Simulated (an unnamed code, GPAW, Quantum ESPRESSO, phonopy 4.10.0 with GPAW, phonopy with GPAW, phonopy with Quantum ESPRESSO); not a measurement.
# Cs2Ba (Fd-3m): frozen phonons in the unit cell, part 2 of 2

Wanted: relaxed cell and Γ modes of Cs2Ba (Fd-3m), from more than one program.

Quantum ESPRESSO 7.5; DFT PBE, plane waves, GBRV ultrasoft pseudopotentials (first level; the others are named where they enter).

So far. Step 6 (Relaxing the cell, GPAW PBE): Little changed from the start: no atom moved by 0.005 Å and no cell edge by 0.1 %. Step 7 (Displaced cells, GPAW PBE (own cell)): The largest force components lie between 0.0052 and 0.012 eV/Å.

The structure was built from a prototype and need not be the compound's stable phase.

## 8. Force constants by phonopy, GPAW PBE (own cell)

Level of this step: DFT PBE, scalar-relativistic, plane waves, GPAW PAW setups (phonopy 4.10.0 with GPAW).

phonons.py reads:

```python
import numpy as np
import phonopy

ph = phonopy.load('phonopy_disp.yaml', produce_fc=False, is_nac=False)
f = np.load('forces.npy')
ph.forces = f - f.mean(axis=1, keepdims=True)
ph.produce_force_constants()
ph.symmetrize_force_constants()
ph.run_qpoints([[0, 0, 0]])
print('THz', np.round(ph.qpoints.frequencies[0], 3))
ph.set_irreps([0, 0, 0], degeneracy_tolerance=0.05)
ph.show_irreps()
```

The run is started by

```bash
$ python phonons.py
```

Log:

```text
THz [-0.    -0.     0.     0.275  0.275  0.275  0.794  0.794  0.794  0.923
  0.923  0.923  1.105  1.105  1.441  1.441  1.441  2.019]

-------------------------------
  Irreducible representations
-------------------------------
q-point: [0. 0. 0.]
Point group: m-3m
Point group at q-point: m-3m

Original rotation matrices:

     1         2         3         4         5         6
 --------  --------  --------  --------  --------  --------
  1  0  0   1  1  1   0  1  0   0  0 -1   0  0  1  -1  0  0
  0  1  0   0  0 -1   1  0  0   1  1  1  -1 -1 -1   0 -1  0
  0  0  1  -1  0  0  -1 -1 -1   0 -1  0   1  0  0   1  1  1

     7         8         9        10        11        12
 --------  --------  --------  --------  --------  --------
 -1 -1 -1   0 -1  0   0  0  1  -1  0  0  -1 -1 -1   0 -1  0
  0  0  1  -1  0  0   0  1  0   0  0 -1   1  0  0   1  1  1
  0  1  0   0  0 -1  -1 -1 -1   0 -1  0   0  0  1  -1  0  0

    13        14        15        16        17        18
 --------  --------  --------  --------  --------  --------
  1  0  0   1  1  1   0  1  0   0  0 -1  -1 -1 -1   0 -1  0
 -1 -1 -1   0 -1  0   0  0  1  -1  0  0   0  1  0   0  0 -1
  0  1  0   0  0 -1   1  0  0   1  1  1   1  0  0   1  1  1

    19        20        21        22        23        24
 --------  --------  --------  --------  --------  --------
  0  0  1  -1  0  0   0  1  0   0  0 -1   1  0  0   1  1  1
  1  0  0   1  1  1  -1 -1 -1   0 -1  0   0  0  1  -1  0  0
  0  1  0   0  0 -1   0  0  1  -1  0  0  -1 -1 -1   0 -1  0

    25        26        27        28        29        30
 --------  --------  --------  --------  --------  --------
 -1  0  0  -1 -1 -1   0 -1  0   0  0  1   0  0 -1   1  0  0
  0 -1  0   0  0  1  -1  0  0  -1 -1 -1   1  1  1   0  1  0
  0  0 -1   1  0  0   1  1  1   0  1  0  -1  0  0  -1 -1 -1

    31        32        33        34        35        36
 --------  --------  --------  --------  --------  --------
  1  1  1   0  1  0   0  0 -1   1  0  0   1  1  1   0  1  0
[...]
37        38        39        40        41        42
 --------  --------  --------  --------  --------  --------
[...]
43        44        45        46        47        48
 --------  --------  --------  --------  --------  --------
[...]
Transformation matrix:

-0.500 -0.000 -0.500
 0.000  0.500  0.500
 0.500  0.500  0.000

Rotation matrices after transformation matrix:

     E        C4       C4^2       C4       C4^2       C2
 --------  --------  --------  --------  --------  --------
[...]
C4^2       C2        C3        C2        C3        C4
 --------  --------  --------  --------  --------  --------
[...]
C3        C2        C3        C4        C3        C4
 --------  --------  --------  --------  --------  --------
[...]
C3        C2        C3        C2        C3        C4
 --------  --------  --------  --------  --------  --------
[...]
i        S4        sgh       S4        sgh       sgd
 --------  --------  --------  --------  --------  --------
[...]
sgh       sgd       S6        sgd       S6        S4
 --------  --------  --------  --------  --------  --------
[...]
0 -1  0  -1  0  0  -1  0  0   0  1  0   1  0  0   0 -1  0
  0  0  1   0  0  1   0 -1  0  -1  0  0   0  1  0   1  0  0

    S6        sgd       S6        S4        S6        S4
 --------  --------  --------  --------  --------  --------
  0  0  1   0  0  1   0  0  1   0  0  1   0 -1  0  -1  0  0
 -1  0  0   0  1  0   1  0  0   0 -1  0   0  0 -1   0  0 -1
  0  1  0   1  0  0   0 -1  0  -1  0  0  -1  0  0   0  1  0

    S6        sgd       S6        sgd       S6        S4
 --------  --------  --------  --------  --------  --------
  0  1  0   1  0  0   0  1  0   1  0  0   0 -1  0  -1  0  0
  0  0 -1   0  0 -1   0  0  1   0  0  1   0  0  1   0  0  1
  1  0  0   0 -1  0  -1  0  0   0  1  0   1  0  0   0 -1  0

Character table:

  1 (  -0.000): T1u
    ( 3,   0.0) ( 1,   0.0) ( 1, 180.0) ( 1,   0.0) ( 1, 180.0) ( 1, 180.0)
    ( 1, 180.0) ( 1, 180.0) ( 0,   0.0) ( 1, 180.0) ( 0,   0.0) ( 1,   0.0)
    ( 0,   0.0) ( 1, 180.0) ( 0,   0.0) ( 1,   0.0) ( 0,   0.0) ( 1,   0.0)
    ( 0,   0.0) ( 1, 180.0) ( 0,   0.0) ( 1, 180.0) ( 0,   0.0) ( 1,   0.0)
    ( 3, 180.0) ( 1, 180.0) ( 1,   0.0) ( 1, 180.0) ( 1,   0.0) ( 1,   0.0)
    ( 1,   0.0) ( 1,   0.0) ( 0,   0.0) ( 1,   0.0) ( 0,   0.0) ( 1, 180.0)
    ( 0,   0.0) ( 1,   0.0) ( 0,   0.0) ( 1, 180.0) ( 0,   0.0) ( 1, 180.0)
    ( 0,   0.0) ( 1,   0.0) ( 0,   0.0) ( 1,   0.0) ( 0,   0.0) ( 1, 180.0)

  4 (   0.275): T2u
    ( 3,   0.0) ( 1, 180.0) ( 1, 180.0) ( 1, 180.0) ( 1, 180.0) ( 1,   0.0)
    ( 1, 180.0) ( 1,   0.0) ( 0,   0.0) ( 1,   0.0) ( 0,   0.0) ( 1, 180.0)
    ( 0,   0.0) ( 1,   0.0) ( 0,   0.0) ( 1, 180.0) ( 0,   0.0) ( 1, 180.0)
    ( 0,   0.0) ( 1,   0.0) ( 0,   0.0) ( 1,   0.0) ( 0,   0.0) ( 1, 180.0)
    ( 3, 180.0) ( 1,   0.0) ( 1,   0.0) ( 1,   0.0) ( 1,   0.0) ( 1, 180.0)
    ( 1,   0.0) ( 1, 180.0) ( 0,   0.0) ( 1, 180.0) ( 0,   0.0) ( 1,   0.0)
    ( 0,   0.0) ( 1, 180.0) ( 0,   0.0) ( 1,   0.0) ( 0,   0.0) ( 1,   0.0)
    ( 0,   0.0) ( 1, 180.0) ( 0,   0.0) ( 1, 180.0) ( 0,   0.0) ( 1,   0.0)

  7 (   0.794): T2g
[...]
10 (   0.923): T1u
[...]
13 (   1.105): Eu
[...]
15 (   1.441): T1u
[...]
18 (   2.019): A2u
    ( 1,   0.0) ( 1, 180.0) ( 1,   0.0) ( 1, 180.0) ( 1,   0.0) ( 1, 180.0)
    ( 1,   0.0) ( 1, 180.0) ( 1,   0.0) ( 1, 180.0) ( 1,   0.0) ( 1, 180.0)
    ( 1,   0.0) ( 1, 180.0) ( 1,   0.0) ( 1, 180.0) ( 1,   0.0) ( 1, 180.0)
    ( 1,   0.0) ( 1, 180.0) ( 1,   0.0) ( 1, 180.0) ( 1,   0.0) ( 1, 180.0)
    ( 1, 180.0) ( 1,   0.0) ( 1, 180.0) ( 1,   0.0) ( 1, 180.0) ( 1,   0.0)
    ( 1, 180.0) ( 1,   0.0) ( 1, 180.0) ( 1,   0.0) ( 1, 180.0) ( 1,   0.0)
    ( 1, 180.0) ( 1,   0.0) ( 1, 180.0) ( 1,   0.0) ( 1, 180.0) ( 1,   0.0)
    ( 1, 180.0) ( 1,   0.0) ( 1, 180.0) ( 1,   0.0) ( 1, 180.0) ( 1,   0.0)
```

Worked out from the results:

* highest optical zone-centre mode (no LO-TO term): 67.34 cm⁻¹
* lowest optical zone-centre mode: 9.17 cm⁻¹

No LO-TO term; unit eigenvectors of the mass-weighted matrix. Modes at Γ, with each element's share of the kinetic energy:

```tsv
mode	frequency (cm⁻¹)	symmetry	Cs %	Ba %
1	0.0	T1u	66	34
2	0.0	T1u	66	34
3	0.0	T1u	66	34
4	9.2	T2u	100	0
5	9.2	T2u	100	0
6	9.2	T2u	100	0
7	26.5	T2g	0	100
8	26.5	T2g	0	100
9	26.5	T2g	0	100
10	30.8	T1u	43	57
11	30.8	T1u	43	57
12	30.8	T1u	43	57
13	36.9	Eu	100	0
14	36.9	Eu	100	0
15	48.1	T1u	91	9
16	48.1	T1u	91	9
17	48.1	T1u	91	9
18	67.3	A2u	100	0
```

The highest optical mode goes from 67.1 cm⁻¹ in the first level to 67.3 cm⁻¹ in its own cell, of the same volume.

## 9. The two compared: Quantum ESPRESSO PBE GBRV ultrasoft 40 (own cell) and GPAW PBE 500 (own cell)

Modes are matched by rank at each shared wavevector, so modes of unlike symmetry can be paired where their order differs.

Numbers from this step:

- root-mean-square difference: 0.15 cm⁻¹
- largest difference: 0.28 cm⁻¹

The 12 of 15 modes that differ most. Frequencies side by side:

```tsv
q (reciprocal lattice)	mode	Quantum ESPRESSO PBE GBRV ultrasoft 40 (own cell) (cm⁻¹)	GPAW PBE 500 (own cell) (cm⁻¹)
0 0 0	4	9.05	9.17
0 0 0	5	9.05	9.17
0 0 0	6	9.05	9.17
0 0 0	7	26.34	26.5
0 0 0	8	26.34	26.5
0 0 0	9	26.34	26.5
0 0 0	10	30.67	30.78
0 0 0	11	30.67	30.78
0 0 0	15	47.91	48.07
0 0 0	16	47.91	48.07
0 0 0	17	47.91	48.07
0 0 0	18	67.06	67.34
```

The largest difference on the solved modes is 0.28 cm⁻¹, 0.42 % of the first level's highest frequency.

## 10. All levels side by side

Results are set side by side.

Optical modes at the zone centre, no LO-TO term. Levels:

```tsv
level	volume (Å³/atom)	highest (cm⁻¹)	median (cm⁻¹)	lowest optical (cm⁻¹)	imaginary modes
Quantum ESPRESSO PBE GBRV ultrasoft 40 (own cell)	89.72	67.1	30.7	9.1	0
GPAW PBE 500 (own cell)	89.72	67.3	30.8	9.2	0
```

The highest mode spans 67.1 to 67.3 cm⁻¹ over the rows.

## 11. Results

| Property | Result |
| --- | --- |
| space group after relaxation | Fd-3m |
| highest and lowest optical mode, Quantum ESPRESSO PBE GBRV ultrasoft 40 (own cell) | 67 and 9 cm⁻¹ |
| highest and lowest optical mode, GPAW PBE 500 (own cell) | 67 and 9 cm⁻¹ |
| highest optical zone-centre mode (no LO-TO term) (first level) | 67.1 cm⁻¹ |

What this shows: With Quantum ESPRESSO PBE the optical modes of Cs2Ba at the zone centre run from 9 to 67 cm⁻¹, so it is stable at Γ. Each in its own relaxed cell, GPAW PBE 500 misses Quantum ESPRESSO PBE GBRV ultrasoft 40 by 0.22 % of its highest frequency (root mean square). Where modes are paired by rank, a crossing of modes can hide larger changes than these shares show. No row of the table has an imaginary mode at the zone centre; other wavevectors were not solved. These are harmonic frequencies at zero temperature: anharmonic shifts and linewidths and thermal expansion are left out. Spin-orbit coupling is left out, which can matter for the heavy elements here. In a metal the frequencies hang on the k mesh and the smearing, most of all near Kohn anomalies. The structure is a hypothetical one, built on a prototype. The electrons are smeared by 0.1 eV in the forces, which acts like an electron temperature; in a metal or semimetal, modes can move by several per cent with it and with the k mesh.

Measured cost of this study's runs, whether or not they are used above (PBE, Cs2Ba, 6 atoms), on shared hosts:

| program | run | k-mesh | cutoff | supercell | hardware | wall time |
| --- | --- | --- | --- | --- | --- | --- |
| unnamed code | SCF | 4×4×4 | 420 eV | – | 4 threads of Arm Neoverse N1 | 6 s |

[Host names and launcher messages were left out of these logs when they were recorded.]

[Logs are printed without paths, hosts, clocks, repeated set-up lines and the standing remarks that a program may print on its own settings, such as how far it seeks lower states.]

[Hosts, paths, dates, database ids (printed as entryN), source tags and the programs' standing remarks are cut or masked in the printed files.]
